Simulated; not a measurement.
# Stretching the linear Ca chain, part 2 of 3

Does stretching change the magnetism or the channel count of the linear Ca chain?

DFT PBE, plane waves, PAW; relaxation of a chain's period (the session's first sound run).

So far. Step 2 (The relaxed wire): The cell's length comes to 4.057 Å with no moment. That is +24 % against the start, more than a small adjustment.

## 3. The chain at a fixed length, period over the relaxed period 0.88, k-mesh 1×1×23

This step: DFT PBE, plane waves, PAW; channels and complex bands of a perfect chain.

The period is set to 0.88 times the relaxed one: shorter bonds widen the bands.

The cell differs from the one that the last finished run ended in (c 4.057 → 3.570 Å).

Input file input.yaml:

```yaml
crystal:
  lattice:
    - [7.5, 0.0, 0.0]
    - [0.0, 7.5, 0.0]
    - [0.0, 0.0, 3.5704632812]
  atoms:
    - { symbol: Ca, position: [0.5, 0.5, 0.0], spin: 0.5 }
magnetization:
  spin_polarized: true
kpoints:
  mp_grid: { grid: [1, 1, 23] }
scf:
  occupations: { method: fermi_dirac, width: 0.05 }
hamiltonian:
  xc: pbe
output:
  transmission:
    e_range: [-2, 2]
    de: 0.035
    kmesh: [1, 1]
    reduced_basis: true
    leads: [[0, 0]]
  stress: true
```

The run is started by

```sh
$ dft run input.yaml --threads 4 --pin off --max-ram 8192MiB --backend cpu --events-out ev --progress --plain --runs-dir out
```

Numbers of over 12 decimals in the logs are rounded to 6 here.

What it wrote:

```text
[...]
Crystal: 1 atoms, lattice volume = 200.839 Å³
Basis set: ecut = 420 eV, 3923 PW (Γ)
Bands: 10, of which v1, the nominal top of the filled ones, is band 5 counted from 1 (4 counted from 0)
Symmetry: 16 space group operations
[...]
k-points: 12 of 23
[...]
Starting moments: Σ|m| = 0.5 μB on 1 of 1 site
[...]
SCF iter   1: F=—  HF=-1815.445888 eV  |F-HF|=—  |Δ(HF+E_count)|=         —  Δρ=8.46e-3 (↑6.43e-3 ↓8.46e-3)  dr2=3.81e-1  dr2_m=7.40e-2  M=0.322 μB ∫|m|=0.322 μB  β_m=0.30  ethr=3.10e-3  ⟨swp⟩=7.8  Hψ=2045  notcnv=0
[...]
SCF iter   2: F=—  HF=-1815.434628 eV  |F-HF|=—  |Δ(HF+E_count)|=   1.13e-2  Δρ=6.60e-3 (↑4.97e-3 ↓6.60e-3)  dr2=3.12e-1  dr2_m=3.99e-2  M=0.308 μB ∫|m|=0.308 μB  β_m=0.30  ethr=3.10e-3  ⟨swp⟩=1.0  Hψ=432  notcnv=0
spin-set hold released at iteration 2 (site moments show no strong build): the magnetisation degrees of freedom join the quasi-Newton model from the next iteration; the mixer history was kept
SCF iter   3: F=—  HF=-1815.311827 eV  |F-HF|=—  |Δ(HF+E_count)|=   1.23e-1  Δρ=5.39e-3 (↑5.39e-3 ↓4.74e-3)  dr2=8.53e-2  dr2_m=2.86e-2  M=0.188 μB ∫|m|=0.188 μB  β_m=0.30  ethr=3.10e-3  ⟨swp⟩=2.1  Hψ=389  notcnv=0
[...]
SCF iter  23: F=-1815.405703 eV  HF=-1815.405703 eV  |F-HF|=4.98e-11  |Δ(HF+E_count)|=  5.12e-10  Δρ=9.32e-8 (↑9.32e-8 ↓6.13e-8)  dr2=3.20e-11  dr2_m=7.94e-12  M=0.001 μB ∫|m|=0.001 μB  ethr=2.03e-12  ⟨swp⟩=4.0  Hψ=642  notcnv=0
SCF 1 converged in 23 iterations: F = -1815.405703 eV  dr2 = 3.20e-11
[...]
transmission: 10 of 60 steps passed
transmission: 15 of 60 steps passed
[...]
transmission: 60 of 60 steps passed
SCF converged after 23 iterations
Magnetization: 0.0006 μB (5.0003 up, 4.9997 down)
Absolute magnetization: 0.0006 μB (∫|ρ↑−ρ↓|, with the PAW one-centre terms)
[...]
Per-site moments (μB) at R_I (Å): [(0.000353357, 1.472816103495)]
Free energy (F): -1815.405703 eV
[...]
Internal energy: -1815.377586 eV  (E = F + TS)
E sigma→0 (E₀):  -1815.391645 eV
Entropy (-TS):   -0.028117 eV (-28.117 meV/atom)
Fermi energy:    -0.500678 eV
[...]
--- Stress (GPa, compression-positive) ---
       -0.586135       0.000000       0.000000
        0.000000      -0.586135       0.000000
        0.000000       0.000000       1.372032
  P = ⅓ Tr σ = 0.0666 GPa (0.666 kbar)
--- Band table (eV; the first three rows and the last of 24) ---
[...]
--- Transmission ---
  basis      : 497 plane waves across, 5 finite elements along
  points     : 1, standing for a mesh of 1 x 1
  filling    : by the input's occupations and mesh, since the crystals that have channels conduct as metals do. If one of these is a semiconductor, that mesh has misplaced its level
  energies   : 115 from -2.000000 to 1.990000 eV about the Fermi level, 0.035000 eV apart; the leads are filled to 0.000000 eV, and channels, transmission and decay are at -0.005000 eV
  crystal 0  : Ca1, at the sites [0, 0], period 3.5705 Å: whole cells are its period
    offset         : up to 0.0000 Å between an atom of the period and one for which it stands
    filled         : 39.4 meV under the level at which it is neutral
    channels       : 1.000000e0 up, 1.000000e0 down
    conductance    : 1.6972e14 S/m² at 300 K; may be off by some 0.1 % by where its bands' edges are placed, 39.7 % from the distance to neutral
```

It took 26 s on 4 threads of Arm Neoverse V2, shared host; peak memory 0.44 GiB; 83 s of CPU time.

Numbers from this step:

```yaml
energy_at_zero_smearing: -1815.3916 eV
total_moment: 0 μB
absolute_moment: 0 μB
channels_at_the_energy_nearest_the_fermi_level_spin_up: 1
channels_at_the_energy_nearest_the_fermi_level_spin_down: 1
conductance_of_the_lead_as_this_run_defines_it: 1.232 G₀
band_gap: 0 eV
```

Table of open channels of the lead by energy, zero at the Fermi level:

| energy (eV) | spin up | spin down |
| --- | --- | --- |
| -2.00 | 1 | 1 |
| -1.90 | 1 | 1 |
| -1.79 | 1 | 1 |
| -1.69 | 1 | 1 |
| -1.58 | 1 | 1 |
| -1.48 | 1 | 1 |
| -1.37 | 1 | 1 |
| -1.23 | 1 | 1 |
| -1.12 | 1 | 1 |
| -1.02 | 1 | 1 |
| -0.92 | 1 | 1 |
| -0.81 | 1 | 1 |
| -0.70 | 1 | 1 |
| -0.60 | 1 | 1 |
| -0.49 | 1 | 1 |
| -0.39 | 1 | 1 |
| -0.28 | 1 | 1 |
| -0.18 | 1 | 1 |
| -0.07 | 1 | 1 |
| -0.01 | 1 | 1 |
| 0.07 | 2 | 2 |
| 0.17 | 4 | 4 |
| 0.28 | 4 | 4 |
| 0.38 | 3 | 3 |
| 0.48 | 5 | 5 |
| 0.59 | 5 | 5 |
| 0.69 | 3 | 3 |
| 0.80 | 4 | 4 |
| 0.91 | 4 | 4 |
| 1.01 | 2 | 2 |
| 1.11 | 2 | 2 |
| 1.22 | 2 | 2 |
| 1.36 | 0 | 0 |
| 1.47 | 0 | 0 |
| 1.57 | 0 | 0 |
| 1.68 | 0 | 0 |
| 1.78 | 0 | 0 |
| 1.89 | 0 | 0 |
| 1.99 | 0 | 0 |

At the computed energy nearest the Fermi level there are 1 spin-up and 1 spin-down channels, and the thermal average gives 1.23 G₀.

## 4. At a set period, period over the relaxed period 0.92, k-mesh 1×1×22

The period is set to 0.92 times the relaxed one: shorter bonds widen the bands.

The cell differs from the one that the last finished run ended in (c 3.570 → 3.733 Å).

Edit input.yaml of step 3 so:

```diff
@@ -4,3 +4,3 @@
     - [0.0, 7.5, 0.0]
-    - [0.0, 0.0, 3.5704632812]
+    - [0.0, 0.0, 3.7327570667]
   atoms:
@@ -10,3 +10,3 @@
 kpoints:
-  mp_grid: { grid: [1, 1, 23] }
+  mp_grid: { grid: [1, 1, 22] }
 scf:
```

What it wrote:

```text
[...]
Crystal: 1 atoms, lattice volume = 209.968 Å³
Basis set: ecut = 420 eV, 4109 PW (Γ)
Bands: 10, of which v1, the nominal top of the filled ones, is band 5 counted from 1 (4 counted from 0)
Symmetry: 16 space group operations
[...]
k-points: 12 of 22
[...]
Starting moments: Σ|m| = 0.5 μB on 1 of 1 site
[...]
--- Transmission ---
  basis      : 497 plane waves across, 5 finite elements along
  points     : 1, standing for a mesh of 1 x 1
[...]
crystal 0  : Ca1, at the sites [0, 0], period 3.7328 Å: whole cells are its period
[...]
filled         : 53.2 meV under the level at which it is neutral
    channels       : 1.000000e0 up, 1.000000e0 down
[...]
[key lines of the parts left out:]
SCF converged after 17 iterations
Magnetization: 0.0000 μB (5.0000 up, 5.0000 down)
Free energy (F): -1815.465902 eV
Fermi energy:    -0.606894 eV
P = ⅓ Tr σ = -0.1215 GPa (-1.215 kbar)
```

The job ended after 25 s (4 threads; peak memory 0.44 GiB; 80 s of CPU time).

At the computed energy nearest the Fermi level there are 1 spin-up and 1 spin-down channels, and the thermal average gives 1.06 G₀.

Between step 3 and this run (period over the relaxed period 0.92 and k-mesh 1×1×22) the value for the conductance of the lead as this run defines it moves from 1.23 G₀ to 1.06 G₀ (-14 %).

## 5. The chain at a fixed length, period over the relaxed period 0.96, k-mesh 1×1×21

The period is set to 0.96 times the relaxed one: shorter bonds widen the bands.

The cell differs from the one that the last finished run ended in (c 3.733 → 3.895 Å).

Edit input.yaml of step 4 so:

```diff
@@ -4,3 +4,3 @@
     - [0.0, 7.5, 0.0]
-    - [0.0, 0.0, 3.7327570667]
+    - [0.0, 0.0, 3.8950508522]
   atoms:
@@ -10,3 +10,3 @@
 kpoints:
-  mp_grid: { grid: [1, 1, 22] }
+  mp_grid: { grid: [1, 1, 21] }
 scf:
```

What it wrote:

```text
[...]
Crystal: 1 atoms, lattice volume = 219.097 Å³
Basis set: ecut = 420 eV, 4253 PW (Γ)
Bands: 10, of which v1, the nominal top of the filled ones, is band 5 counted from 1 (4 counted from 0)
Symmetry: 16 space group operations
[...]
k-points: 11 of 21
[...]
Starting moments: Σ|m| = 0.5 μB on 1 of 1 site
[...]
filling    : by a second SCF (5 iterations) under fermi_dirac of width 0.025852 eV on a mesh of 1 x 1 x 108, whose Fermi level is -0.689133 eV; it warned of seeded_moment_not_kept
[...]
crystal 0  : Ca1, at the sites [0, 0], period 3.8951 Å: whole cells are its period
[...]
filled         : 0.0 meV under the level at which it is neutral
    channels       : 1.000000e0 up, 1.000000e0 down
[...]
[key lines of the parts left out:]
SCF converged after 17 iterations
Magnetization: -0.0000 μB (5.0000 up, 5.0000 down)
Free energy (F): -1815.494929 eV
Fermi energy:    -0.736085 eV
P = ⅓ Tr σ = -0.2678 GPa (-2.678 kbar)
```

Elapsed: 59 s, on 4 threads; peak memory 0.58 GiB.

At the computed energy nearest the Fermi level there are 1 spin-up and 1 spin-down channels, and the thermal average gives 0.848 G₀.

Between step 3 and this run (period over the relaxed period 0.96 and k-mesh 1×1×21) the value for the conductance of the lead as this run defines it moves from 1.23 G₀ to 0.848 G₀ (-31 %).

## 6. The chain at a fixed length, period over the relaxed period 1, k-mesh 1×1×20

The period is set to 1.0 times the relaxed one, as the point of reference.

Edit input.yaml of step 5 so:

```diff
@@ -4,3 +4,3 @@
     - [0.0, 7.5, 0.0]
-    - [0.0, 0.0, 3.8950508522]
+    - [0.0, 0.0, 4.0573446377]
   atoms:
@@ -10,3 +10,3 @@
 kpoints:
-  mp_grid: { grid: [1, 1, 21] }
+  mp_grid: { grid: [1, 1, 20] }
 scf:
```

What it wrote:

```text
[...]
Crystal: 1 atoms, lattice volume = 228.226 Å³
Basis set: ecut = 420 eV, 4461 PW (Γ)
Bands: 10, of which v1, the nominal top of the filled ones, is band 5 counted from 1 (4 counted from 0)
Symmetry: 16 space group operations
[...]
k-points: 11 of 20
[...]
Starting moments: Σ|m| = 0.5 μB on 1 of 1 site
[...]
--- Transmission ---
  basis      : 497 plane waves across, 5 finite elements along
  points     : 1, standing for a mesh of 1 x 1
[...]
crystal 0  : Ca1, at the sites [0, 0], period 4.0573 Å: whole cells are its period
[...]
filled         : 0.3 meV under the level at which it is neutral
    channels       : 0.000000e0 up, 0.000000e0 down
[...]
slowest decay  : 0.0183 /Å at (0.0000, 0.0000)
[key lines of the parts left out:]
SCF converged after 16 iterations
Magnetization: 0.0000 μB (5.0000 up, 5.0000 down)
Free energy (F): -1815.503405 eV
Fermi energy:    -0.849671 eV
P = ⅓ Tr σ = -0.3781 GPa (-3.781 kbar)
```

It took 51 s on 4 threads; peak memory 0.5 GiB; 2.7 min of CPU time.

At the computed energy nearest the Fermi level there are 0 spin-up and 0 spin-down channels, and the thermal average gives 0.101 G₀.

For the conductance of the lead as this run defines it, step 3 gave 1.23 G₀; this run, with period over the relaxed period 1 and k-mesh 1×1×20, gives 0.101 G₀ (-92 %).

## 7. At a set period, period over the relaxed period 1.04, k-mesh 1×1×19

The period is set to 1.04 times the relaxed one: longer bonds narrow the bands.

The cell differs from the one that the last finished run ended in (c 4.057 → 4.220 Å).

Edit input.yaml of step 6 so:

```diff
@@ -4,3 +4,3 @@
     - [0.0, 7.5, 0.0]
-    - [0.0, 0.0, 4.0573446377]
+    - [0.0, 0.0, 4.2196384232]
   atoms:
@@ -10,3 +10,3 @@
 kpoints:
-  mp_grid: { grid: [1, 1, 20] }
+  mp_grid: { grid: [1, 1, 19] }
 scf:
```

What it wrote:

```text
[...]
Crystal: 1 atoms, lattice volume = 237.355 Å³
Basis set: ecut = 420 eV, 4623 PW (Γ)
Bands: 10, of which v1, the nominal top of the filled ones, is band 5 counted from 1 (4 counted from 0)
Symmetry: 16 space group operations
[...]
k-points: 10 of 19
[...]
Starting moments: Σ|m| = 0.5 μB on 1 of 1 site
[...]
--- Transmission ---
  basis      : 497 plane waves across, 6 finite elements along
  points     : 1, standing for a mesh of 1 x 1
[...]
crystal 0  : Ca1, at the sites [0, 0], period 4.2196 Å: whole cells are its period
[...]
filled         : 0.1 meV over the level at which it is neutral
    channels       : 0.000000e0 up, 0.000000e0 down
[...]
slowest decay  : 0.0306 /Å at (0.0000, 0.0000)
[key lines of the parts left out:]
SCF converged after 15 iterations
Magnetization: -0.0000 μB (5.0000 up, 5.0000 down)
Free energy (F): -1815.497228 eV
Fermi energy:    -1.015319 eV
P = ⅓ Tr σ = -0.4542 GPa (-4.542 kbar)
```

It took 57 s on 4 threads; peak memory 0.49 GiB; 3.2 min of CPU time.

At the computed energy nearest the Fermi level there are 0 spin-up and 0 spin-down channels, and the thermal average gives 0.0136 G₀. The change of length costs 0.003 eV a cell and leaves no moment.

Between step 3 and this run (period over the relaxed period 1.04 and k-mesh 1×1×19) the value for the conductance of the lead as this run defines it moves from 1.23 G₀ to 0.0136 G₀ (-99 %).

## 8. The chain at a fixed length, period over the relaxed period 1.08, k-mesh 1×1×19

The period is set to 1.08 times the relaxed one: longer bonds narrow the bands.

The cell differs from the one that the last finished run ended in (c 4.220 → 4.382 Å).

Edit input.yaml of step 7 so:

```diff
@@ -4,3 +4,3 @@
     - [0.0, 7.5, 0.0]
-    - [0.0, 0.0, 4.2196384232]
+    - [0.0, 0.0, 4.3819322087]
   atoms:
```

What it wrote:

```text
[...]
Crystal: 1 atoms, lattice volume = 246.484 Å³
Basis set: ecut = 420 eV, 4863 PW (Γ)
Bands: 10, of which v1, the nominal top of the filled ones, is band 5 counted from 1 (4 counted from 0)
Symmetry: 16 space group operations
[...]
k-points: 10 of 19
[...]
Starting moments: Σ|m| = 0.5 μB on 1 of 1 site
[...]
--- Transmission ---
  basis      : 497 plane waves across, 6 finite elements along
  points     : 1, standing for a mesh of 1 x 1
[...]
crystal 0  : Ca1, at the sites [0, 0], period 4.3819 Å: whole cells are its period
[...]
filled         : 0.1 meV over the level at which it is neutral
    channels       : 0.000000e0 up, 0.000000e0 down
[...]
slowest decay  : 0.0436 /Å at (0.0000, 0.0000)
[key lines of the parts left out:]
SCF converged after 13 iterations
Magnetization: -0.0000 μB (5.0000 up, 5.0000 down)
Free energy (F): -1815.478877 eV
Fermi energy:    -1.145483 eV
P = ⅓ Tr σ = -0.4966 GPa (-4.966 kbar)
```

The job ended after 58 s (4 threads; peak memory 0.47 GiB; 3.3 min of CPU time).

At the computed energy nearest the Fermi level there are 0 spin-up and 0 spin-down channels, and the thermal average gives 0.00171 G₀. The change of length costs 0.021 eV a cell and leaves no moment.

For the conductance of the lead as this run defines it, step 7 gave 0.0136 G₀; this run, with period over the relaxed period 1.08, gives 0.00171 G₀ (-87 %).

## 9. The chain at a fixed length, period over the relaxed period 1.13, k-mesh 1×1×18

The period is set to 1.13 times the relaxed one: longer bonds narrow the bands.

The cell differs from the one that the last finished run ended in (c 4.382 → 4.585 Å).

Edit input.yaml of step 8 so:

```diff
@@ -4,3 +4,3 @@
     - [0.0, 7.5, 0.0]
-    - [0.0, 0.0, 4.3819322087]
+    - [0.0, 0.0, 4.5847994406]
   atoms:
@@ -10,3 +10,3 @@
 kpoints:
-  mp_grid: { grid: [1, 1, 19] }
+  mp_grid: { grid: [1, 1, 18] }
 scf:
```

What it wrote:

```text
[...]
Crystal: 1 atoms, lattice volume = 257.895 Å³
Basis set: ecut = 420 eV, 5079 PW (Γ)
Bands: 10, of which v1, the nominal top of the filled ones, is band 5 counted from 1 (4 counted from 0)
Symmetry: 16 space group operations
[...]
k-points: 10 of 18
[...]
Starting moments: Σ|m| = 0.5 μB on 1 of 1 site
[...]
--- Transmission ---
  basis      : 497 plane waves across, 6 finite elements along
  points     : 1, standing for a mesh of 1 x 1
[...]
crystal 0  : Ca1, at the sites [0, 0], period 4.5848 Å: whole cells are its period
[...]
filled         : 0.0 meV under the level at which it is neutral
    channels       : 0.000000e0 up, 0.000000e0 down
[...]
slowest decay  : 0.0608 /Å at (0.0000, 0.0000)
[key lines of the parts left out:]
SCF converged after 13 iterations
Magnetization: 0.0000 μB (5.0000 up, 5.0000 down)
Free energy (F): -1815.447871 eV
Fermi energy:    -1.288197 eV
P = ⅓ Tr σ = -0.5148 GPa (-5.148 kbar)
```

Run time: 51 s. Hardware: 4 threads; peak memory 0.47 GiB.

Table of open channels of the lead by energy, zero at the Fermi level:

| energy (eV) | spin up | spin down |
| --- | --- | --- |
| -1.895 | 0 | 0 |
| -1.790 | 1 | 1 |
| -1.685 | 1 | 1 |
| -1.615 | 1 | 1 |
| -1.510 | 1 | 1 |
| -1.405 | 1 | 1 |
| -1.300 | 1 | 1 |
| -1.195 | 1 | 1 |
| -1.090 | 1 | 1 |
| -0.985 | 1 | 1 |
| -0.915 | 1 | 1 |
| -0.810 | 1 | 1 |
| -0.705 | 1 | 1 |
| -0.600 | 1 | 1 |
| -0.495 | 1 | 1 |
| -0.390 | 1 | 1 |
| -0.285 | 1 | 1 |
| -0.215 | 0 | 0 |
| -0.110 | 0 | 0 |
| -0.005 | 0 | 0 |
| 0.100 | 0 | 0 |
| 0.205 | 0 | 0 |
| 0.310 | 1 | 1 |
| 0.415 | 2 | 2 |
| 0.485 | 2 | 2 |
| 0.590 | 4 | 4 |
| 0.695 | 3 | 3 |
| 0.800 | 4 | 4 |
| 0.905 | 2 | 2 |
| 1.010 | 2 | 2 |
| 1.115 | 2 | 2 |
| 1.185 | 0 | 0 |
| 1.290 | 0 | 0 |
| 1.395 | 2 | 2 |
| 1.500 | 2 | 2 |
| 1.605 | 2 | 2 |
| 1.710 | 3 | 3 |
| 1.815 | 3 | 3 |
| 1.885 | 3 | 3 |

At the computed energy nearest the Fermi level there are 0 spin-up and 0 spin-down channels, and the thermal average gives 1.1e-4 G₀. The change of length costs 0.051 eV a cell and leaves no moment.

(Continued in part 3 of 3.)

[Logs are printed without paths, hosts, clocks, repeated set-up lines and the standing remarks that a program may print on its own settings, such as how far it seeks lower states.]

[Hosts, paths, dates, database ids (printed as entryN), source tags and the programs' standing remarks are cut or masked in the printed files.]
